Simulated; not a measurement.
# 1T-PbI2 bilayer (AA) in a perpendicular field, part 4 of 4

Aim: how the 1T-PbI2 bilayer (AA) screens a field along its normal, and what the field does to its bands. A positive field points along +c.

Plane-wave DFT, PBE-D3(BJ), built-in PAW (the session's first sound run).

So far. Step 18 (Response at this level): The induced dipole is that of a conductor 11.38 Å thick. Step 19 (Same geometry, cutoff 500 eV, functional r2SCAN): The dipole is 0.111 e·Å.

### Step 20. Same geometry, cutoff 500 eV, functional r2SCAN (run 2)

Level of this step: plane-wave DFT, r2SCAN, built-in PAW.

The same run in the opposite field.

Input file input.yaml:

```yaml
crystal:
  lattice:
    - [4.5543712442, 0.0, 0.0]
    - [-2.2771856221, 3.9442011957, 0.0]
    - [0.0, 0.0, 28.8084662822]
  atoms:
    - { symbol: I, position: [0.6666666667, 0.3333333333, 0.312408162] }
    - { symbol: Pb, position: [0.0, 0.0, 0.3783826026] }
    - { symbol: I, position: [0.3333333333, 0.6666666667, 0.4441614418] }
    - { symbol: I, position: [0.6666666667, 0.3333333333, 0.5558385582] }
    - { symbol: Pb, position: [0.0, 0.0, 0.6216173974] }
    - { symbol: I, position: [0.3333333333, 0.6666666667, 0.687591838] }
kpoints:
  mp_grid: { grid: [6, 6, 1] }
hamiltonian:
  xc: r2scan
scf:
  occupations: { method: fermi_dirac, width: 0.05 }
  convergence: { dr2_threshold: 1.0e-09 }
efield:
  axis: 3
  dipole_correction: true
  ramp_position: 0.97
  ramp_width: 0.06
  amplitude: -0.1
output:
  write_potential: true
  write_density: true
  volumetric_format: npy
```

Run with:

```console
> dft run input.yaml --threads 4 --pin off --max-ram 12288MiB --backend cpu --events-out ev --progress --plain --runs-dir out
```

Numbers of over 12 decimals in the logs are rounded to 6 here.

Log:

```text
[...]
Crystal: 6 atoms, lattice volume = 517.497 Å³
Basis set: ecut = 500 eV, 13167 PW (Γ), exchange–correlation on 144×144×864 points (64 copies of the dense FFT grid, shifted against one another)
Bands: 58, of which v1, the nominal top of the filled ones, is band 48 counted from 1 (47 counted from 0)
Symmetry: 6 space group operations
k-points: 7 of 36 (time reversal used)
[...]
k-point 0: bands = [... 44 lower, -1.6945, -1.6694, -1.6694, -1.0744, 1.7585, 1.9495, 2.5801, 2.5801, ... 6 higher]
  k-point 1: bands = [... 44 lower, -1.8216, -1.6506, -1.2486, -1.0579, 2.1996, 2.4326, 2.7288, 2.8026, ... 6 higher]
  k-point 2: bands = [... 44 lower, -1.9593, -1.7319, -1.6209, -1.3276, 2.3342, 2.6270, 3.0636, 3.2365, ... 6 higher]
  k-point 6: bands = [... 44 lower, -1.9426, -1.9254, -1.5371, -1.1778, 2.8749, 2.8866, 3.3654, 3.3773, ... 6 higher]
[key lines of the parts left out:]
SCF converged after 11 iterations
Free energy (F): -53958.334854 eV
Fermi energy:    0.403934 eV
Dipole field:    D = -0.038891 V/Å  (p = -0.111222 e·Å, saw-weighted, corrected)
```

Elapsed: 8.6 s, on 4 threads of Intel Xeon 6975P-C (Granite Rapids), shared host; peak memory 2 GiB; 33 s of CPU time.

The dipole is -0.111 e·Å.

### Step 21. Response at this level

This step: plane-wave DFT, r2SCAN, built-in PAW; response to a field along the normal, atoms held.

The induced dipole is that of a conductor 11.20 Å thick.

### Step 22. Same geometry, cutoff 420 eV, functional HSE06

This step: plane-wave DFT, HSE06, built-in PAW.

The geometry is kept and the functional is HSE06; other changes against the main runs: SCF threshold 1.0e-10 → 1.0e-09 eV, k-mesh 12×12×1 → 6×6×1 and no dispersion term, which doesn't act on the electrons.

Changes to input.yaml since step 20:

```diff
@@ -15,3 +15,3 @@
 hamiltonian:
-  xc: r2scan
+  xc: hse06
 scf:
@@ -24,3 +24,3 @@
   ramp_width: 0.06
-  amplitude: -0.1
+  amplitude: 0.1
 output:
```

Log:

```text
[...]
Crystal: 6 atoms, lattice volume = 517.497 Å³
Basis set: ecut = 420 eV, 10159 PW (Γ)
Bands: 58, of which v1, the nominal top of the filled ones, is band 48 counted from 1 (47 counted from 0)
Symmetry: 6 space group operations
k-points: 7 of 36 (time reversal used)
[...]
k-point 1: bands = [... 44 lower, -2.1698, -1.9994, -1.5266, -1.3269, 2.2754, 2.5196, 2.8371, 2.9564]
  k-point 2: bands = [... 44 lower, -2.3224, -2.0855, -1.9269, -1.6108, 2.4061, 2.7190, 3.2212, 3.3739]
  k-point 6: bands = [... 44 lower, -2.3028, -2.2838, -1.8308, -1.4566, 2.9807, 2.9936, 3.4993, 3.5129]
  guard bands above this table: 6 of the run's 58 bands. The solve was not asked for them (output.publish_guard_bands: true or output.eigenvalues: true publishes all)
[key lines of the parts left out:]
Free energy (F): -53894.495687 eV
Fermi energy:    0.291190 eV
Dipole field:    D = 0.038733 V/Å  (p = 0.110771 e·Å, saw-weighted, corrected)
```

Run time: 76 s. Hardware: 4 threads; peak memory 8.6 GiB.

The dipole is 0.111 e·Å.

### Step 23. Same geometry, cutoff 420 eV, functional HSE06 (run 2)

The same run in the opposite field.

Changes to input.yaml since step 22:

```diff
@@ -24,3 +24,3 @@
   ramp_width: 0.06
-  amplitude: 0.1
+  amplitude: -0.1
 output:
```

Log:

```text
[...]
Crystal: 6 atoms, lattice volume = 517.497 Å³
Basis set: ecut = 420 eV, 10159 PW (Γ)
Bands: 58, of which v1, the nominal top of the filled ones, is band 48 counted from 1 (47 counted from 0)
Symmetry: 6 space group operations
k-points: 7 of 36 (time reversal used)
[...]
--- Band table (eV; the first three rows and the last of 7) ---
  k-point 0: bands = [... 44 lower, -2.0226, -2.0226, -1.9911, -1.3427, 1.8037, 2.0050, 2.7260, 2.7260]
  k-point 1: bands = [... 44 lower, -2.1698, -1.9994, -1.5266, -1.3269, 2.2754, 2.5196, 2.8371, 2.9564]
  k-point 2: bands = [... 44 lower, -2.3224, -2.0855, -1.9269, -1.6108, 2.4061, 2.7190, 3.2212, 3.3739]
  k-point 6: bands = [... 44 lower, -2.3028, -2.2837, -1.8308, -1.4566, 2.9807, 2.9936, 3.4993, 3.5129]
[...]
[key lines of the parts left out:]
Free energy (F): -53894.495687 eV
Fermi energy:    0.291190 eV
Dipole field:    D = -0.038733 V/Å  (p = -0.110772 e·Å, saw-weighted, corrected)
```

The job ended after 76 s (4 threads; peak memory 8.6 GiB; 4.8 min of CPU time).

The dipole is -0.111 e·Å.

### Step 24. Side by side

Times are for 4 threads of Intel Xeon 6975P-C (Granite Rapids), shared host. The series side by side:

```tsv
no.	functional	field	dipole along the normal (e·Å)	time	memory (GiB)
1	lda	0.1 V/Å	0.1135	4 s	1.0
2	lda	-0.1 V/Å	-0.1135	4 s	1.0
3	pbe	0.1 V/Å	0.1129	4.3 s	1.0
4	pbe	-0.1 V/Å	-0.1129	4.1 s	1.0
5	r2scan	0.1 V/Å	0.1112	8.8 s	2.0
6	r2scan	-0.1 V/Å	-0.1112	8.6 s	2.0
7	hse06	0.1 V/Å	0.1108	76 s	8.6
8	hse06	-0.1 V/Å	-0.1108	76 s	8.6
```

### Step 25. Response at this level

This step: plane-wave DFT, HSE06, built-in PAW; response to a field along the normal, atoms held.

The induced dipole is that of a conductor 11.16 Å thick.

### Step 26. The same run with other settings

This step: plane-wave DFT, PBE-D3(BJ), built-in PAW.

A run with a changed input: it repeats the earlier run at 0.03 V/Å with efield.amplitude from 0.03 to -0.05 and efield.dipole_correction from true to false.

input.yaml, the sections that differ from step 23:

```yaml
kpoints:
  mp_grid: { grid: [12, 12, 1] }
  band_path:
    path: [[0, 0, 0], [0.5, 0, 0], [0.33333333, 0.33333333, 0], [0, 0, 0]]
    npoints: 16
hamiltonian:
  xc: pbe
  dispersion: d3bj
scf:
  occupations: { method: fermi_dirac, width: 0.05 }
  convergence: { dr2_threshold: 1.0e-10 }
efield:
  axis: 3
  dipole_correction: false
  ramp_position: 0.97
  ramp_width: 0.06
  amplitude: -0.05
# crystal, output: as in step 23
```

Log:

```text
[...]
Crystal: 6 atoms, lattice volume = 517.497 Å³
Basis set: ecut = 420 eV, 10159 PW (Γ)
Bands: 58, of which v1, the nominal top of the filled ones, is band 48 counted from 1 (47 counted from 0)
Symmetry: 6 space group operations
k-points: 19 of 144 (time reversal used)
[...]
SCF iter   1: F=—  HF=-53869.974118 eV  |F-HF|=—  |Δ(HF+E_count)|=         —  Δρ=9.89e-4  dr2=5.00e-2  ethr=1.77e-3  p=0.000 e·Å  V_vac-E_F(+/−)=4.41/5.74 eV  ⟨swp⟩=13.2  Hψ=5866  notcnv=0
[...]
SCF iter  12: F=-53869.969608 eV  HF=-53869.969608 eV  |F-HF|=3.64e-11  |Δ(HF+E_count)|=  1.75e-10  Δρ=3.78e-8  dr2=3.32e-11  ethr=1.00e-12  p=-0.093 e·Å  V_vac-E_F(+/−)=4.31/5.56 eV  ⟨swp⟩=3.0  Hψ=2241  notcnv=0
SCF 1 converged in 12 iterations: F = -53869.969608 eV  dr2 = 3.32e-11
[...]
SCF converged after 12 iterations
Free energy (F): -53869.969608 eV
[...]
Internal energy: -53869.969608 eV  (E = F + TS)
E sigma→0 (E₀):  -53869.969608 eV
Fermi energy:    0.502316 eV
Dipole field:    D = -0.032617 V/Å  (p = -0.093280 e·Å, saw-weighted)
Work function:   not extracted (applied field tilts the vacuum); planar V_es + V_field profile in the machine report
[...]
--- Band table (eV; the first three rows and the last of 19) ---
  k-point 0: bands = [... 44 lower, -1.4324, -1.3498, -1.3498, -0.8196, 1.6295, 1.8112, 2.5427, 2.5427, ... 6 higher]
  k-point 1: bands = [... 44 lower, -1.4752, -1.3309, -1.0949, -0.7897, 1.8449, 1.9974, 2.5172, 2.6064, ... 6 higher]
  k-point 2: bands = [... 44 lower, -1.4943, -1.3284, -0.9672, -0.7999, 2.0891, 2.3120, 2.6327, 2.7584, ... 6 higher]
  k-point 18: bands = [... 44 lower, -1.6111, -1.5966, -1.2561, -0.9130, 2.7687, 2.7780, 3.2497, 3.2599, ... 6 higher]
```

The job ended after 17 s (4 threads; peak memory 1.4 GiB; 65 s of CPU time).

```tsv
quantity	this run	earlier run	difference
dipole along the normal (e·Å)	-0.09328	0.03387	-0.13
gap along the path (eV)	2.418	2.443	-0.025
smallest direct gap along the path (eV)	2.449	2.469	-0.020
gap on the k-mesh (eV)	2.419	2.442	-0.023
```

The applied field differs, and the slope found earlier predicts a dipole of -0.0565 e·Å; this run gives -0.0933 e·Å, 0.037 e·Å less.

With the dipole correction off, the periodic images add a field of their own to the typed one.

Besides the dipole, what moves beyond 0.01 in its unit (for the dipole 0.5 % and 5e-5 e·Å): gap along the path (-0.0249 eV), gap on the k-mesh (-0.023 eV) and smallest direct gap along the path (-0.0195 eV).

These numbers are not those of the isolated slab.

### Step 27. Varying the input

Another changed input: it repeats the earlier run at 0.03 V/Å with efield.dipole_correction from true to false.

Changes to input.yaml since step 26:

```diff
@@ -28,3 +28,3 @@
   ramp_width: 0.06
-  amplitude: -0.05
+  amplitude: 0.03
 output:
```

Log:

```text
[...]
Crystal: 6 atoms, lattice volume = 517.497 Å³
Basis set: ecut = 420 eV, 10159 PW (Γ)
Bands: 58, of which v1, the nominal top of the filled ones, is band 48 counted from 1 (47 counted from 0)
Symmetry: 6 space group operations
k-points: 19 of 144 (time reversal used)
[...]
SCF iter   1: F=—  HF=-53869.967819 eV  |F-HF|=—  |Δ(HF+E_count)|=         —  Δρ=7.50e-4  dr2=2.32e-2  ethr=1.77e-3  p=0.000 e·Å  V_vac-E_F(+/−)=5.48/4.68 eV  ⟨swp⟩=13.1  Hψ=5862  notcnv=0
[...]
SCF iter  11: F=-53869.968116 eV  HF=-53869.968116 eV  |F-HF|=4.37e-11  |Δ(HF+E_count)|=  7.79e-10  Δρ=7.44e-8  dr2=5.12e-11  ethr=1.00e-12  p=0.056 e·Å  V_vac-E_F(+/−)=5.32/4.57 eV  ⟨swp⟩=14.1  Hψ=3954  notcnv=0
SCF 1 converged in 11 iterations: F = -53869.968116 eV  dr2 = 5.12e-11
[...]
SCF converged after 11 iterations
Free energy (F): -53869.968116 eV
[...]
Internal energy: -53869.968116 eV  (E = F + TS)
E sigma→0 (E₀):  -53869.968116 eV
Fermi energy:    0.503504 eV
Dipole field:    D = 0.019568 V/Å  (p = 0.055962 e·Å, saw-weighted)
Work function:   not extracted (applied field tilts the vacuum); planar V_es + V_field profile in the machine report
[...]
--- Band table (eV; the first three rows and the last of 19) ---
  k-point 0: bands = [... 44 lower, -1.4351, -1.3667, -1.3667, -0.8216, 1.6415, 1.7996, 2.5579, 2.5579, ... 6 higher]
  k-point 1: bands = [... 44 lower, -1.4615, -1.3464, -1.0925, -0.7942, 1.8593, 1.9835, 2.5330, 2.6213, ... 6 higher]
  k-point 2: bands = [... 44 lower, -1.4818, -1.3416, -0.9566, -0.8111, 2.0986, 2.3036, 2.6409, 2.7723, ... 6 higher]
  k-point 18: bands = [... 44 lower, -1.6124, -1.6037, -1.2501, -0.9188, 2.7750, 2.7807, 3.2476, 3.2538, ... 6 higher]
```

It took 16 s on 4 threads; peak memory 1.4 GiB.

```tsv
quantity	this run	earlier run	difference
dipole along the normal (e·Å)	0.05596	0.03387	0.022
gap along the path (eV)	2.436	2.443	-0.0067
smallest direct gap along the path (eV)	2.463	2.469	-0.0055
gap on the k-mesh (eV)	2.436	2.442	-0.0064
```

With the dipole correction off, the periodic images add a field of their own to the typed one.

What moves beyond 0.01 in its unit (for the dipole 0.5 % and 5e-5 e·Å): dipole along the normal (+0.0221 e·Å).

These numbers are not those of the isolated slab.

### Step 28. Outcome

| Item | Value |
| --- | --- |
| gap without field | 2.45 eV |
| ionisation energy, upper face | 6.26 eV |
| electron affinity, upper face | 3.81 eV |
| equivalent conductor thickness, atoms held | 11.4 Å |
| equivalent conductor thickness, atoms relaxed | 11.8 Å |
| equivalent conductor thickness, LDA | 11.4 Å |
| equivalent conductor thickness, PBE | 11.4 Å |
| equivalent conductor thickness, r2SCAN | 11.2 Å |
| equivalent conductor thickness, HSE06 | 11.2 Å |

In words: The induced dipole equals that of a perfect conductor 11.37 Å thick, while the outer atoms lie 10.81 Å apart; an out-of-plane ε follows only once a thickness t is chosen, by 1 − 1/ε = 11.37 Å / t. The gap goes from 2.45 eV to 2.24 eV at -0.25 V/Å. Letting the atoms follow the field adds 0.47 Å to the equivalent conductor thickness: the ionic part of the response. Across the functionals the thickness runs from 11.16 to 11.43 Å; those runs use a coarser k-mesh, so they are to be compared with each other. With the field reversed the gap is 2.24 eV at 0.25 V/Å. Semilocal functionals give gaps that are too small, and excitons are not included. Atoms moved by up to 2.0 Å in the relaxation, so the end structure is to be read from its coordinates and not from the name. Spin-orbit coupling is left out, which matters for the bands of elements this heavy.

[Logs are printed without paths, hosts, clocks, repeated set-up lines and the standing remarks that a program may print on its own settings, such as how far it seeks lower states.]

[Hosts, paths, dates, database ids (printed as entryN), source tags and the programs' standing remarks are cut or masked in the printed files.]

[Maps of the electrostatic potential energy from the program leave out the sawtooth potential of an applied field or a dipole correction, so their vacuum need not be flat; planar profiles and work functions include it.]
